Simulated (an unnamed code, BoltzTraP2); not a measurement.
# Carriers in NaLiH2 (invented, started as alpha-NaFeO2)

Wanted: the gap, valleys, effective masses and constant-relaxation-time transport of NaLiH2 (invented, started as alpha-NaFeO2).

Method: DFT LDA, scalar-relativistic, plane waves, PAW, in the unnamed code.

### Step 1. The structure

Symmetry: R-3m, No. 166, trigonal system. The conventional cell has a = 3.239 Å, b = 3.239 Å, c = 15.866 Å, α = 90.00°, β = 90.00°, γ = 120.00°. Nearest to Li lie 6 H at 2.29 Å. Nearest to Na lie 6 H at 2.29 Å. Nearest to H lie 3 Li at 2.29 Å and 3 Na at 2.29 Å. Farther neighbours are not listed.

### Step 2. A first look on a coarse mesh

A coarse mesh with broad smearing shows cheaply whether there is a gap and how far the cell is from rest. The later settings follow from it.

The input, input.yaml:

```yaml
crystal:
  lattice:
    - [1.619275, 0.934889, 5.288528]
    - [-1.619275, 0.934889, 5.288528]
    - [0.0, -1.869777, 5.288528]
  atoms:
    - { symbol: Li, position: [1.0, 0.0, 0.0] }
    - { symbol: Na, position: [0.5, 0.5, 0.5] }
    - { symbol: H, position: [0.25, 0.25, 0.25] }
    - { symbol: H, position: [0.75, 0.75, 0.75] }
kpoints:
  mp_grid: { grid: [6, 6, 6] }
hamiltonian:
  xc: lda
scf:
  occupations: { method: gaussian, width: 0.1 }
output:
  forces: true
  stress: true
  eigenvalues: true
```

Run with:

```sh
$ dft run input.yaml --threads 2 --pin off --max-ram 5120MiB --backend cpu --events-out ev --progress --plain --runs-dir out
```

Numbers of over 12 decimals in the logs are rounded to 6 here.

What it wrote:

```text
basis.fft_grid_basis auto: the FFT boxes are laid along the combinations [[1, 0, -1], [0, 1, -1], [0, 0, 1]] of the cell's own vectors, 3.239, 3.239 and 5.609 Å long. The dense box has 24×24×40 points. Along the cell's own vectors, as sized, it would have 40×40×40, 2.78 times as many. Of the 12 symmetry operations that the crystal satisfies within crystal.symmetry.tolerance (time reversal apart; of a slab, those that [...]
Engine: dft, aarch64-unknown-linux-gnu
Pseudopotentials: kind: paw
Pseudopotential: Li, paw, valence charge 3, recommended cutoff 420 eV (normal), Li.paw
Pseudopotential: Na, paw, valence charge 9, recommended cutoff 420 eV (normal), Na.paw
Pseudopotential: H, paw, valence charge 1, recommended cutoff 420 eV (normal), H.paw
Functional definition: SPW92
  exchange = slater_x
  correlation = pw_c
Crystal: 4 atoms, lattice volume = 48.036 Å³
Basis set: ecut = 420 eV, 923 PW (Γ), FFT grids on a1−a3, a2−a3, a3
Bands: 11, of which v1, the nominal top of the filled ones, is band 7 counted from 1 (6 counted from 0)
Symmetry: 12 space group operations
Space group: R-3m (ITA 166), of the structure as read, at distance tolerance 3.6e-5 Å
k-points: 32 of 216
Non-local potential: Li, projectors of the file, l = 0: 3, l = 1: 2, l = 2: 1
Non-local potential: Na, projectors of the file, l = 0: 3, l = 1: 2, l = 2: 1
Non-local potential: H, projectors of the file, l = 0: 2, l = 1: 1
PAW form: soft (Blöchl's): semilocal exchange-correlation on the pseudo side does not see the compensation charge
PAW frozen core: Na, regenerated for the run's functional, and the local potential with it (the file was generated under x = pbe(κ = 0.804, μ = 0.219515), c = pbe(β = 0.066725))
PAW one-centre angular grid: Li, 110 points (default); XC on 64 Gauss nodes
PAW one-centre angular grid: Na, 110 points (default); XC on 64 Gauss nodes
PAW one-centre angular grid: H, 110 points (default); XC on 64 Gauss nodes
Initial density: superposition of atomic densities (neutral atoms: chi_scale 0, normalization atom), corrected by the library's trained network
Initial wavefunctions: pseudopotential atomic-orbital guess
Functional: x = slater, c = lda
SCF iter   1: F=—  HF=-1700.582451 eV  |F-HF|=—  |Δ(HF+E_count)|=         —  Δρ=1.12e-2  dr2=4.64e-2  ethr=1.77e-3  ⟨swp⟩=4.6  Hψ=1903  notcnv=0
preconditioner: auto → none  [insulator: Δε(μ)=3.576 eV  Ē_g=8.417 eV  σ=0.100 eV  W_gap=1.00  n_scr=2 (ndim 8)  ℏωp=10.7 eV  f_vac=0.000  D(μ)=0.00/eV (n_scr^D=0)  ε∞_Penn≈2.6]
SCF iter   2: F=—  HF=-1700.561052 eV  |F-HF|=—  |Δ(HF+E_count)|=   2.14e-2  Δρ=3.01e-3  dr2=3.37e-3  ethr=3.31e-4  ⟨swp⟩=2.1  Hψ=791  notcnv=0
SCF iter   3: F=—  HF=-1700.559141 eV  |F-HF|=—  |Δ(HF+E_count)|=   1.91e-3  Δρ=1.95e-4  dr2=7.17e-6  ethr=2.41e-5  ⟨swp⟩=2.0  Hψ=539  notcnv=0
SCF iter   4: F=—  HF=-1700.559131 eV  |F-HF|=—  |Δ(HF+E_count)|=   9.93e-6  Δρ=4.68e-5  dr2=3.97e-7  ethr=5.12e-8  ⟨swp⟩=2.0  Hψ=562  notcnv=0
iter 5 did not close the SCF: its close was put off for the readings that it lacked (scf_convergence_deferred on its scf_iter line)
SCF iter   5: F=-1700.559131 eV  HF=-1700.559131 eV  |F-HF|=2.08e-8  |Δ(HF+E_count)|=   8.00e-8  Δρ=9.28e-6  dr2=2.79e-8  ethr=2.83e-9  ⟨swp⟩=2.0  Hψ=514  notcnv=0
SCF iter   6: F=-1700.559131 eV  HF=-1700.559131 eV  |F-HF|=3.37e-9  |Δ(HF+E_count)|=   2.51e-8  Δρ=2.13e-6  dr2=5.45e-9  ethr=2.00e-10  ⟨swp⟩=2.0  Hψ=1117  notcnv=0
SCF 1 converged in 6 iterations: F = -1700.559131 eV  dr2 = 5.45e-9
  greatest PAW one-centre occupation: 1.000 electrons in one spin orbital (limit 2), on the Li atom at site 0 (counted from 0), in its partial waves of l = 0
SCF converged after 6 iterations
Free energy (F): -1700.559131 eV
Harris-Foulkes:  -1700.559131 eV  (|F-HF|=3.37e-9)
Internal energy: -1700.559131 eV  (E = F + TS)
E sigma→0 (E₀):  -1700.559131 eV
Fermi energy:    2.081559 eV
--- Per-component energies (eV) ---
  E_band       = -321.433662
  E_kinetic    = 167.100394
  E_local      = -1564.496189  (includes V_loc(G=0)·N_el)
  E_nonlocal   = 86.192828
  E_hartree    = 563.983479
  E_xc         = -65.731586
  E_vxc        = -85.624568  (∫ρ·V_xc dr)
  E_paw        = -263.830997  (= ΣΔE_a)
  E_vpaw       = -52.569545  (= ΣTr[D̂ρ^β])
  E_aug_tail   = -0.002181  (compensation charges beyond the density's cutoff)
  E_ewald      = -623.915769
  E_core_change = 0.140890  (= ΣΔE_core)
  E_smearing   = -0.000000  (= −TS)
  E_closure    = 0.000000  (closes the sum)
  Σ components = -1700.559131   (vs F -1700.559131, Δ=0.00e0)
--- Forces (eV/Å), atoms counted from 1 ---
  atom   1  Li     0.00000000     0.00000000     0.00000000
  atom   2  Na    -0.00000000     0.00000000    -0.00000000
  atom   3  H     -0.00000000     0.00000001     0.40822902
  atom   4  H     -0.00000000    -0.00000001    -0.40822902
  max |Σ_I F_I| component: 5.55e-17 eV/Å
--- Stress (GPa, compression-positive) ---
       -3.358282       0.000000       0.000000
        0.000000      -3.358282      -0.000000
        0.000000      -0.000000      -3.416973
  P = ⅓ Tr σ = -3.3778 GPa (-33.778 kbar)
--- Band table (eV; the first three rows and the last of 32) ---
  k-point 0: bands = [... 3 lower, -21.7639, -21.7639, -3.9183, -1.1066, 4.0323, 11.0762, 12.0542, 13.5677]
  k-point 1: bands = [... 3 lower, -21.7953, -21.7707, -3.4765, -0.8125, 4.4735, 8.6427, 10.3844, 12.0261]
  k-point 2: bands = [... 3 lower, -21.7994, -21.7845, -2.2492, -0.2045, 5.3581, 5.9944, 7.3650, 10.3174]
  k-point 31: bands = [... 3 lower, -21.7639, -21.7639, -3.0552, -2.6864, 7.6832, 8.1424, 11.6922, 13.0208]
```

Elapsed: 0.56 s, on 2 threads of Arm Neoverse V2, shared host; peak memory 0.27 GiB; 0.98 s of CPU time.

Numbers from this step:

```yaml
free_energy: -1700.5591 eV
pressure: -3.378 GPa
energy_per_atom: -425.1398 eV
volume_per_atom: 12.01 Å³
vbm_k: 0.1667, 0.3333, -0.1667
cbm_k: 0, -0.5, -0.5
gap_on_the_ground_state_mesh: 3.713 eV
direct_gap_on_the_ground_state_mesh: 3.768 eV
```

Force by atom:

```tsv
atom	x (eV/Å)	y (eV/Å)	z (eV/Å)	size
Li1	0.000	0.000	0.000	0.000
Na2	0.000	0.000	0.000	0.000
H3	0.000	0.000	0.408	0.408
H4	0.000	0.000	-0.408	0.408
```

The cell starts stretched (-3.4 GPa), and the mesh shows a gap of 3.71 eV.

### Step 3. Relaxation

Band edges move by tens of meV for each per cent of volume, so cell and ions are relaxed before anything is read from the bands.

input.yaml, the sections that differ from step 2:

```yaml
kpoints:
  mp_grid: { grid: [9, 9, 9] }
scf:
  occupations: { method: gaussian, width: 0.02 }
output:
  forces: true
  stress: true
  eigenvalues: true
  write_density: true
  write_potential: true
  elf: true
  volumetric_format: npy
relax:
  adjacent_minimum: "off"
  f_tol: 0.005
  max_steps: 80
  cell: { stress_tol: 0.05 }
# crystal, hamiltonian: as in step 2
```

What it wrote:

```text
[...]
Crystal: 4 atoms, lattice volume = 48.036 Å³
Basis set: ecut = 420 eV, 923 PW (Γ), FFT grids on a1−a2, a2, −a2+a3
Bands: 11, of which v1, the nominal top of the filled ones, is band 7 counted from 1 (6 counted from 0)
Symmetry: 12 space group operations
[...]
k-points: 85 of 729
[...]
SCF iter   1: F=—  HF=-1700.582508 eV  |F-HF|=—  |Δ(HF+E_count)|=         —  Δρ=1.12e-2  dr2=4.64e-2  ethr=1.77e-3  ⟨swp⟩=5.4  Hψ=5177  notcnv=0
[...]
SCF iter   6: F=-1700.559192 eV  HF=-1700.559192 eV  |F-HF|=3.33e-9  |Δ(HF+E_count)|=   2.49e-8  Δρ=2.14e-6  dr2=5.46e-9  ethr=2.00e-10  ⟨swp⟩=5.0  Hψ=4625  notcnv=0
SCF 1 converged in 6 iterations: F = -1700.559192 eV  dr2 = 5.46e-9
[...]
relax step   1: F+E_penalty+E_count = -1700.55919250 eV  Δ(F+E_penalty+E_count) = +0.000e0 eV  max|allowed force component| = 4.085e-1 eV/Å  Δτ_max = 0.0000 Å  P = -3.378 GPa  Ω = 48.036 Å³  (6 SCF iters, dr2 threshold 1.00e-7 eV, accepted)
Crystal: 4 atoms, lattice volume = 43.967 Å³
Basis set: ecut = 420 eV, 845 PW (Γ), FFT grids on a1−a2, a2, −a2+a3
[...]
iter 1 solved again at ethr=1.10e-3 eV; its pass at ethr=3.10e-3 eV (dr2=1.54e-1 eV) is discarded
[...]
SCF iter   5: F=-1700.696180 eV  HF=-1700.696180 eV  |F-HF|=4.68e-9  |Δ(HF+E_count)|=   1.43e-6  Δρ=8.69e-6  dr2=1.89e-8  ethr=2.86e-9  ⟨swp⟩=8.6  Hψ=6646  notcnv=0
SCF 2 converged in 5 iterations: F = -1700.696180 eV  dr2 = 1.89e-8
  Residual-converged pass: ⟨swp⟩=1.0  Hψ=1276  notcnv=0  max |occ|·‖R‖ = 6.9e-9 eV (tolerance 1.0e-8 eV)  dr2=1.89e-8  dr2_onsite=4.92e-9  max |Δocc| = 0.0e0
relax step   2: F+E_penalty+E_count = -1700.69617970 eV  Δ(F+E_penalty+E_count) = -1.370e-1 eV  max|allowed force component| = 1.026e-1 eV/Å  Δτ_max = 0.1948 Å  P = -2.237 GPa  Ω = 43.967 Å³  energy of the carried Pulay correction = +1.751e-3 eV  (5 SCF iters, dr2 threshold 4.00e-7 eV, accepted)
Crystal: 4 atoms, lattice volume = 41.163 Å³
Basis set: ecut = 420 eV, 809 PW (Γ), FFT grids on a1−a2, a2, −a2+a3
[...]
SCF iter   5: F=-1700.722318 eV  HF=-1700.722318 eV  |F-HF|=2.68e-9  |Δ(HF+E_count)|=   4.12e-7  Δρ=5.32e-6  dr2=3.95e-9  ethr=2.86e-9  ⟨swp⟩=8.0  Hψ=6496  notcnv=0
SCF 3 converged in 5 iterations: F = -1700.722318 eV  dr2 = 3.95e-9
relax step   3: F+E_penalty+E_count = -1700.72231806 eV  Δ(F+E_penalty+E_count) = -2.614e-2 eV  max|allowed force component| = 5.395e-2 eV/Å  Δτ_max = 0.0074 Å  P = -0.369 GPa  Ω = 41.163 Å³  energy of the carried Pulay correction = +3.050e-3 eV  (5 SCF iters, dr2 threshold 4.00e-7 eV, accepted)
[...]
relax step   4: F+E_penalty+E_count = -1700.72371410 eV  Δ(F+E_penalty+E_count) = -1.396e-3 eV  max|allowed force component| = 3.005e-3 eV/Å  Δτ_max = 0.0140 Å  P = -0.024 GPa  Ω = 40.795 Å³  energy of the carried Pulay correction = +3.227e-3 eV  (4 SCF iters, dr2 threshold 4.00e-7 eV, accepted)
[...]
relax step   5: F+E_penalty+E_count = -1700.72150755 eV  Δ(F+E_penalty+E_count) = +2.207e-3 eV  max|allowed force component| = 3.062e-3 eV/Å  Δτ_max = 0.0000 Å  P = -0.066 GPa  Ω = 40.795 Å³  stress off target by 7.80e-2 GPa  SCF on the basis re-selected at this cell (its energy is not comparable with the rows above)  (5 SCF iters)
[...]
relax step   6: F+E_penalty+E_count = -1700.72156296 eV  Δ(F+E_penalty+E_count) = -5.541e-5 eV  max|allowed force component| = 3.675e-5 eV/Å  Δτ_max = 0.0007 Å  P = -0.002 GPa  Ω = 40.718 Å³  energy of the carried Pulay correction = +3.699e-5 eV  (4 SCF iters, dr2 threshold 1.52e-8 eV, accepted)
[...]
SCF iter   3: F=-1700.721525 eV  HF=-1700.721525 eV  |F-HF|=8.41e-12  |Δ(HF+E_count)|=  5.68e-10  Δρ=2.92e-7  dr2=1.13e-11  ethr=1.00e-12  ⟨swp⟩=4.4  Hψ=4029  notcnv=0
SCF 7 converged in 3 iterations: F = -1700.721525 eV  dr2 = 1.13e-11
relax step   7: F+E_penalty+E_count = -1700.72152474 eV  Δ(F+E_penalty+E_count) = +3.822e-5 eV  max|allowed force component| = 4.920e-5 eV/Å  Δτ_max = 0.0000 Å  P = -0.003 GPa  Ω = 40.718 Å³  stress off target by 2.62e-2 GPa  SCF on the basis re-selected at this cell (its energy is not comparable with the rows above)  (3 SCF iters)
[...]
SCF converged after 3 iterations
Free energy (F): -1700.721525 eV
[...]
Internal energy: -1700.721525 eV  (E = F + TS)
E sigma→0 (E₀):  -1700.721525 eV
Fermi energy:    3.050956 eV
[...]
--- Forces (eV/Å), atoms counted from 1 ---
  atom   1  Li     0.00000000    -0.00000000     0.00000000
  atom   2  Na    -0.00000000     0.00000000    -0.00000000
  atom   3  H      0.00000000     0.00000000     0.00004920
  atom   4  H      0.00000000    -0.00000000    -0.00004920
  max |Σ_I F_I| component: 5.42e-20 eV/Å
--- Stress (GPa, compression-positive) ---
        0.009145      -0.000000      -0.000000
       -0.000000       0.009145      -0.000000
       -0.000000      -0.000000      -0.026196
  P = ⅓ Tr σ = -0.0026 GPa (-0.026 kbar)
--- Band table (eV; the first three rows and the last of 85) ---
  k-point 0: bands = [... 3 lower, -21.0694, -21.0694, -3.5754, -0.4152, 4.9912, 13.3590, 15.0192, 15.8194]
  k-point 1: bands = [... 3 lower, -21.0936, -21.0746, -3.3598, -0.2609, 5.2133, 11.6775, 13.8593, 14.6849]
  k-point 2: bands = [... 3 lower, -21.1184, -21.0877, -2.7338, 0.1573, 5.8607, 9.0237, 11.5559, 13.3395]
  k-point 84: bands = [... 3 lower, -21.0936, -21.0746, -2.3160, -2.1055, 8.5524, 10.8310, 12.2032, 13.2818]
--- Relaxed structure (5 steps of the walk, 5 accepted, 2 SCFs on fresh bases) ---
  F+E_penalty+E_count = -1700.72152474 eV   max|allowed force component| = 4.920e-5 eV/Å   (the final SCF, on the basis selected at the relaxed cell)
  cell:  # Å, volume = 40.7183 Å³
    - [1.529942, 0.883312, 5.021687]
    - [-1.529942, 0.883312, 5.021687]
    - [0, -1.766624, 5.021687]
  atoms:
    - { symbol: Li, position: [1.0, 0.0, 0.0] }
    - { symbol: Na, position: [0.500000, 0.500000, 0.5] }
    - { symbol: H, position: [0.260891, 0.260891, 0.260891] }
    - { symbol: H, position: [0.739109, 0.739109, 0.739109] }
```

Elapsed: 9.2 s, on 2 threads; peak memory 0.34 GiB.

Step by step:

```tsv
step	energy less that of the first step (eV)	largest force component (eV/Å)	pressure (GPa)	volume (Å³)
1	0.0000	0.4085	-3.38	48.04
2	-0.1370	0.1026	-2.24	43.97
3	-0.1631	0.0539	-0.37	41.16
4	-0.1645	0.0030	-0.02	40.80
5*	-0.1623	0.0031	-0.07	40.80
6	-0.1624	0.0000	0.00	40.72
7*	-0.1623	0.0000	0.00	40.72
```

Relaxation steps marked * repeat the geometry before them on a plane-wave basis chosen anew for their cell, so energy and pressure can jump there.

The run keeps the 12 symmetry operations that it works with, so distortions that break them were not tested.

```tsv
conventional cell, symmetrised	before	after	change
a (Å)	3.239	3.060	-5.5 %
b (Å)	3.239	3.060	-5.5 %
c (Å)	15.866	15.065	-5.0 %
volume (Å³/atom)	12.01	10.18	-15.2 %
```

The atoms that moved most (Å, as changes of fractional coordinates times the final cell):

```tsv
atom	dx	dy	dz	length
H4	0.000	0.000	-0.164	0.164
H3	0.000	0.000	0.164	0.164
```

Final coordinates:

```xyz
4
Lattice="1.5299 0.8833 5.0217 -1.5299 0.8833 5.0217 0.0000 -1.7666 5.0217" Properties=species:S:1:pos:R:3 pbc="T T T"
Li    1.5299    0.8833    5.0217
Na    0.0000    0.0000    7.5325
H     0.0000    0.0000    3.9303
H     0.0000    0.0000   11.1347
```

Numbers from this step:

| Item | Value |
| --- | --- |
| free energy | -1700.7215 eV |
| pressure | -0.002635 GPa |
| energy per atom | -425.1804 eV |
| volume per atom | 10.18 Å³ |
| VBM k | 0.1111, -0.3333, -0.3333 |
| CBM k | 0, 0, 0 |
| gap on the ground-state mesh | 3.881 eV |
| direct gap on the ground-state mesh | 4.047 eV |

Electrostatic potential energy in the ac plane of the conventional cell at fractional y = 0.000, with atoms of Li and Na and H within 0.2 Å of it. With pseudopotentials it is smooth inside the atoms' cores, unlike the true potential.

Ten even steps from '0' (-32 eV) to '9' (6 eV), each cell a mean:
```
23589999999753
89999999999999
99999999999999
99998888889999
99999888889999
56899999999986
24899999999974
99999999999999
99999999999999
99999999999999
67889999999887
00158999987410
01368999998521
88899999999988
99999999999999
99999999999999
99999999999999
03799999999972
78999999999998
99999888889999
99999888889999
99999999999999
78899999999988
12479999998631
```
Columns run along a (3.1 Å; values clipped at the 3rd and 97th percentile), rows up along c (15.1 Å), edges of the conventional cell, whose origin can differ from the input's. Atoms in or near the plane, at fractional coordinates: Li at (0.00, 0.00), Na at (0.00, 0.50), H at (0.00, 0.26), H at (0.00, 0.74).

Valence density in the ac plane of the conventional cell at fractional y = 0.000, with atoms of Li and Na and H within 0.2 Å of it. It is the smooth field of the valence electrons, not physical close to the nuclei.

Ten steps, logarithmic in the rise over the least value, from '_' (0 e/Å³) to '@' (14 e/Å³), each cell a mean:
```
**++--________________..==**
____________......__________
______________..____________
____________......__________
..____________..__________..
----::....__________....::--
==--::....__________..::--==
......__________________....
____________________________
____________......__________
----..________________..::--
@@@@##==..__________..++##@@
@@%%**--..__________..==**%%
....__________..__________..
____________......__________
____________________________
::::....______________....::
====--::..__________..::--==
--::::..____________....::::
____________......__________
____________......__________
____________......__________
..__________......__________
####==..______________..++##
```
Columns run along a (3.1 Å), rows up along c (15.1 Å), edges of the conventional cell, whose origin can differ from the input's. Atoms in or near the plane, at fractional coordinates: Li at (0.00, 0.00), Na at (0.00, 0.50), H at (0.00, 0.26), H at (0.00, 0.74).

ELF in the ac plane of the conventional cell at fractional y = 0.000, with atoms of Li and Na and H within 0.2 Å of it. It is the smooth field of the valence electrons, not physical close to the nuclei.

Values in units of 1e-1, 24 rows by 14 columns, each cell a mean:
```
 6.5  5.4  2.9  0.9  1.6  3.1  4.1  4.4  3.9  2.7  1.0  1.0  3.4  5.8
 0.6  0.7  1.2  2.8  5.2  7.1  8.1  8.3  8.0  6.9  4.5  2.1  0.9  0.6
 0.7  0.8  1.2  1.8  2.5  2.8  3.0  3.0  2.9  2.8  2.3  1.6  1.0  0.8
 1.1  0.9  0.5  0.3  0.3  0.5  0.9  1.1  0.9  0.6  0.3  0.4  0.6  1.0
 7.5  6.7  4.9  2.4  0.8  0.5  0.7  0.8  0.7  0.6  1.2  3.0  5.3  6.9
10.0  9.9  9.7  8.8  6.0  2.9  1.0  0.6  1.3  3.5  6.8  9.0  9.7  9.9
10.0 10.0  9.9  9.4  7.6  4.2  1.6  0.9  1.9  4.8  8.3  9.7  9.9 10.0
 7.8  7.4  6.4  4.6  2.4  1.0  0.5  0.3  0.4  1.1  2.9  5.2  6.7  7.6
 1.3  1.3  1.3  1.5  2.0  2.5  2.7  2.8  2.7  2.4  1.8  1.4  1.2  1.3
 0.4  0.5  1.0  2.4  5.0  7.2  8.3  8.5  8.0  6.8  4.4  2.1  1.0  0.5
 2.6  2.3  1.6  1.0  1.8  3.8  6.1  6.8  5.7  3.5  1.6  1.2  1.8  2.4
 3.9  4.8  5.5  3.8  1.2  0.5  0.8  1.2  0.8  0.5  1.8  4.4  5.3  4.6
 4.7  4.9  4.7  2.9  1.0  0.9  1.7  2.2  1.4  0.7  1.2  3.6  5.0  4.9
 1.4  1.2  1.0  1.4  3.1  5.4  7.4  8.1  7.1  4.9  2.3  0.9  0.9  1.2
 0.5  0.7  1.2  2.5  4.6  6.4  7.3  7.6  7.3  6.2  4.1  2.0  1.0  0.6
 2.5  2.3  1.8  1.4  1.3  1.4  1.4  1.4  1.4  1.4  1.3  1.5  1.9  2.4
 9.2  8.9  8.2  6.5  3.8  1.5  0.5  0.4  0.8  2.0  4.5  7.0  8.3  9.0
10.0 10.0 10.0  9.7  8.0  4.6  1.8  1.0  2.1  5.3  8.7  9.8 10.0 10.0
 9.8  9.7  9.1  7.3  4.4  2.0  0.8  0.5  0.8  2.2  5.1  8.1  9.3  9.8
 5.5  4.7  3.1  1.3  0.5  0.6  1.0  1.1  0.8  0.4  0.5  1.6  3.3  4.9
 0.7  0.6  0.5  0.4  0.5  0.6  0.8  0.9  0.7  0.5  0.4  0.4  0.5  0.6
 0.7  0.9  1.3  2.4  3.7  4.5  4.8  4.9  4.8  4.4  3.5  2.2  1.3  0.8
 1.1  0.8  0.8  2.0  4.4  6.7  7.8  8.0  7.6  6.3  3.9  1.7  0.9  1.0
 8.4  7.5  4.2  0.9  0.7  1.9  2.8  3.0  2.7  1.8  0.7  1.6  5.1  7.8
```
Columns run along a (3.1 Å), rows up along c (15.1 Å), edges of the conventional cell, whose origin can differ from the input's. Atoms in or near the plane, at fractional coordinates: Li at (0.00, 0.00), Na at (0.00, 0.50), H at (0.00, 0.26), H at (0.00, 0.74).

### Step 4. Relaxing the structure

This relaxation starts from the cell in which the run before ended, with a plane-wave basis chosen for that cell.

input.yaml, the sections that differ from step 3:

```yaml
crystal:
  lattice:
    - [1.5299415016, 0.8833122961, 5.0216869271]
    - [-1.5299415016, 0.8833122961, 5.0216869271]
    - [0.0, -1.7666241174, 5.0216870106]
  atoms:
    - { symbol: Li, position: [1.0, 0.0, 0.0] }
    - { symbol: Na, position: [0.5, 0.5, 0.5] }
    - { symbol: H, position: [0.2608913235, 0.2608913235, 0.2608913235] }
    - { symbol: H, position: [0.7391086765, 0.7391086765, 0.7391086765] }
output:
  forces: true
  stress: true
  eigenvalues: true
# kpoints, hamiltonian, scf, relax: as in step 3
```

What it wrote:

```text
[...]
Crystal: 4 atoms, lattice volume = 40.718 Å³
Basis set: ecut = 420 eV, 803 PW (Γ), FFT grids on a1−a3, a2−a3, a3
Bands: 11, of which v1, the nominal top of the filled ones, is band 7 counted from 1 (6 counted from 0)
Symmetry: 12 space group operations
[...]
k-points: 85 of 729
[...]
cell:  # Å, volume = 40.7183 Å³
    - [1.529942, 0.883312, 5.021687]
    - [-1.529942, 0.883312, 5.021687]
    - [0.0, -1.766624, 5.021687]
  atoms:
    - { symbol: Li, position: [1.0, 5.551115123125783e-17, 5.551115123125783e-17] }
    - { symbol: Na, position: [0.5, 0.5, 0.500000] }
    - { symbol: H, position: [0.2608913235, 0.2608913235, 0.260891] }
    - { symbol: H, position: [0.7391086765, 0.7391086765, 0.739109] }
[key lines of the parts left out:]
SCF converged after 3 iterations
Free energy (F): -1700.721525 eV
Fermi energy:    3.050956 eV
P = ⅓ Tr σ = -0.0026 GPa (-0.026 kbar)
```

Wall time 2.3 s (2 threads); peak memory 0.32 GiB; 4.3 s of CPU time.

Little changed from the start: no atom moved by 0.005 Å and no cell edge by 0.1 %.

Numbers from this step:

- pressure: -0.002648 GPa

(Part 1 of 3 ends here.)

[Launcher and loader lines and one remark on files are left out of these logs.]

[Logs are printed without paths, hosts, clocks, repeated set-up lines and the standing remarks that a program may print on its own settings, such as how far it seeks lower states.]

[Hosts, paths, dates, database ids (printed as entryN), source tags and the programs' standing remarks are cut or masked in the printed files.]
